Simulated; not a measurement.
System: W(100).

The structure is that after relaxation.

The cell holds 5 atoms: 5 W. Cell: a = 3.160 Å, b = 3.160 Å, c = 24.320 Å, α = 90.0°, β = 90.0°, γ = 90.0°. Vacuum lies along c.

```xyz
5
Lattice="3.1600 0.0000 0.0000 0.0000 3.1600 0.0000 0.0000 0.0000 24.3200" Properties=species:S:1:pos:R:3
W     0.0000    0.0000    9.0000
W     1.5800    1.5800   10.5800
W     0.0000    0.0000   12.1592
W     1.5800    1.5800   13.8038
W     0.0000    0.0000   15.2342
```

Computed with an electronic-structure code: plane-wave DFT, PBE, built-in PAW. Run with cutoff 420 eV, 12×12×1 k-mesh, smearing width 0.1 eV, metal W, face 100, adsorbate Li, site hollow, 5 layers, coverage 0. Values taken over the cell's volume include its vacuum.

Running mean over 1.58 Å of the planar mean; the ramp of the sawtooth is left out.

Q: What does the calculation give for the electron's electrostatic potential energy less the Fermi level against z?

In the vacuum the potential turns flat, and its height over the Fermi level, 4.25 eV, is the work function of the face beside that plateau.

The electron's electrostatic potential energy less the Fermi level by z:

| z (Å) | electron's electrostatic potential energy less the Fermi level (eV) |
| --- | --- |
| 3 | 4.25 |
| 4 | 4.25 |
| 5 | 4.24 |
| 6 | 4.16 |
| 7 | 3.41 |
| 8 | -2.58 |
| 9 | -11.3 |
| 10 | -12.4 |
| 11 | -12.6 |
| 12 | -12.6 |
| 13 | -12.0 |
| 14 | -13.4 |
| 15 | -13.0 |
| 16 | -5.21 |
| 17 | 2.77 |
| 18 | 3.99 |
| 19 | 4.12 |
| 20 | 4.14 |
| 21 | 4.14 |

Measured cost of this study's runs, whether or not they are used above (PBE, cutoff 420 eV), all on 4 threads of AMD EPYC 9R14 (Zen 4), shared host:

| run | formula | atoms | k-mesh | wall time |
| --- | --- | --- | --- | --- |
| relaxation of atoms | W | 5 | 12×12×1 | 15 s |
| relaxation of atoms and DOS | LiW20 | 21 | 6×6×1 | 3.2 min |
| relaxation of atoms | LiW5 | 6 | 12×12×1 | 20 s |

[Logs are printed without paths, hosts, clocks, repeated set-up lines and the standing remarks that a program may print on its own settings, such as how far it seeks lower states.]

[Hosts, paths, dates, database ids (printed as entryN), source tags and the programs' standing remarks are cut or masked in the printed files.]

[Maps of the electrostatic potential energy from the program leave out the sawtooth potential of an applied field or a dipole correction, so their vacuum need not be flat; planar profiles and work functions include it.]
